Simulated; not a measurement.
# 1T-BiTeBr monolayer: dipole of the cell against applied field, fitted and tested on a withheld row

System: 1T-BiTeBr monolayer, 1 Br, 1 Bi and 1 Te in the cell. Cell as run: a = 4.211, b = 4.211, c = 21.536 Å, angles 90.0, 90.0, 120.0°, 3 atoms. From the study “1T-BiTeBr monolayer in a perpendicular field”.

Method: plane-wave DFT, LDA, built-in PAW; response to a field along the normal, atoms held. The program's warnings: xc potential rough in thin density. Semilocal functionals give gaps that are too small, and excitons are not included. The field series itself is without spin-orbit coupling.

The table, with one value held back:

```tsv
applied field (V/Å)	dipole of the cell (e·Å)
-0.05	0.0345
0	0.0582
0.05	?
0.1	0.1054
0.2	0.1527
0.3	0.1999
```

Q: Fit the rows given and predict the dipole of the cell at applied field = 0.05 V/Å.

**Law.** In a weak field the induced dipole is proportional to the field, so the points should lie on a straight line whose intercept is the permanent dipole. In symbols, p = c0 + c1 F, with dipole of the cell in e·Å.

**Fit.** Least squares on 5 rows: the means are 0.11 for F and 0.11014 for the value; the sums about the means are Sxx = 0.082 and Sxy = 0.038748. So c1 = Sxy/Sxx = 0.472537 and c0 = 0.11014 − c1 × 0.11 = 0.058161.

```tsv
applied field (V/Å)	computed	fit	computed − fit
-0.05	0.0345	0.03453	-0.00003
0	0.0582	0.05816	0.00004
0.1	0.1054	0.10541	-0.00001
0.2	0.1527	0.15267	0.00003
0.3	0.1999	0.19992	-0.00002
```

The slope, 0.473 e Å²/V, is the response of the cell; times 14.40 eV Å it is a polarisability volume α of 6.8 Å³. Over the cell's area of 15.36 Å², 4πα/A = 5.57 Å, which in a slab model is d (1 − 1/ε).

**Prediction.** At applied field = 0.05 V/Å the law predicts 0.08179 e·Å. The computed value is 0.0818 e·Å, within one unit of its last digit of the prediction. The row lies between fitted rows, so this is an interpolation. The miss is of the size of the rounding of the printed values.

Wall times in the study that this comes from, which may hold more runs than are used here (LDA, BiTeBr, 3 atoms, k-mesh 12×12×1, cutoff 420 eV), all on 4 threads of Intel Xeon Platinum 8488C (Sapphire Rapids), shared host:

| run | runs | wall time |
| --- | --- | --- |
| SCF, bands and DOS | 2 | 9.1 to 9.4 s each |
| SCF and bands | 4 | 5.3 to 5.8 s each |

[Logs are printed without paths, hosts, clocks, repeated set-up lines and the standing remarks that a program may print on its own settings, such as how far it seeks lower states.]

[Hosts, paths, dates, database ids (printed as entryN), source tags and the programs' standing remarks are cut or masked in the printed files.]

[Maps of the electrostatic potential energy from the program leave out the sawtooth potential of an applied field or a dipole correction, so their vacuum need not be flat; planar profiles and work functions include it.]
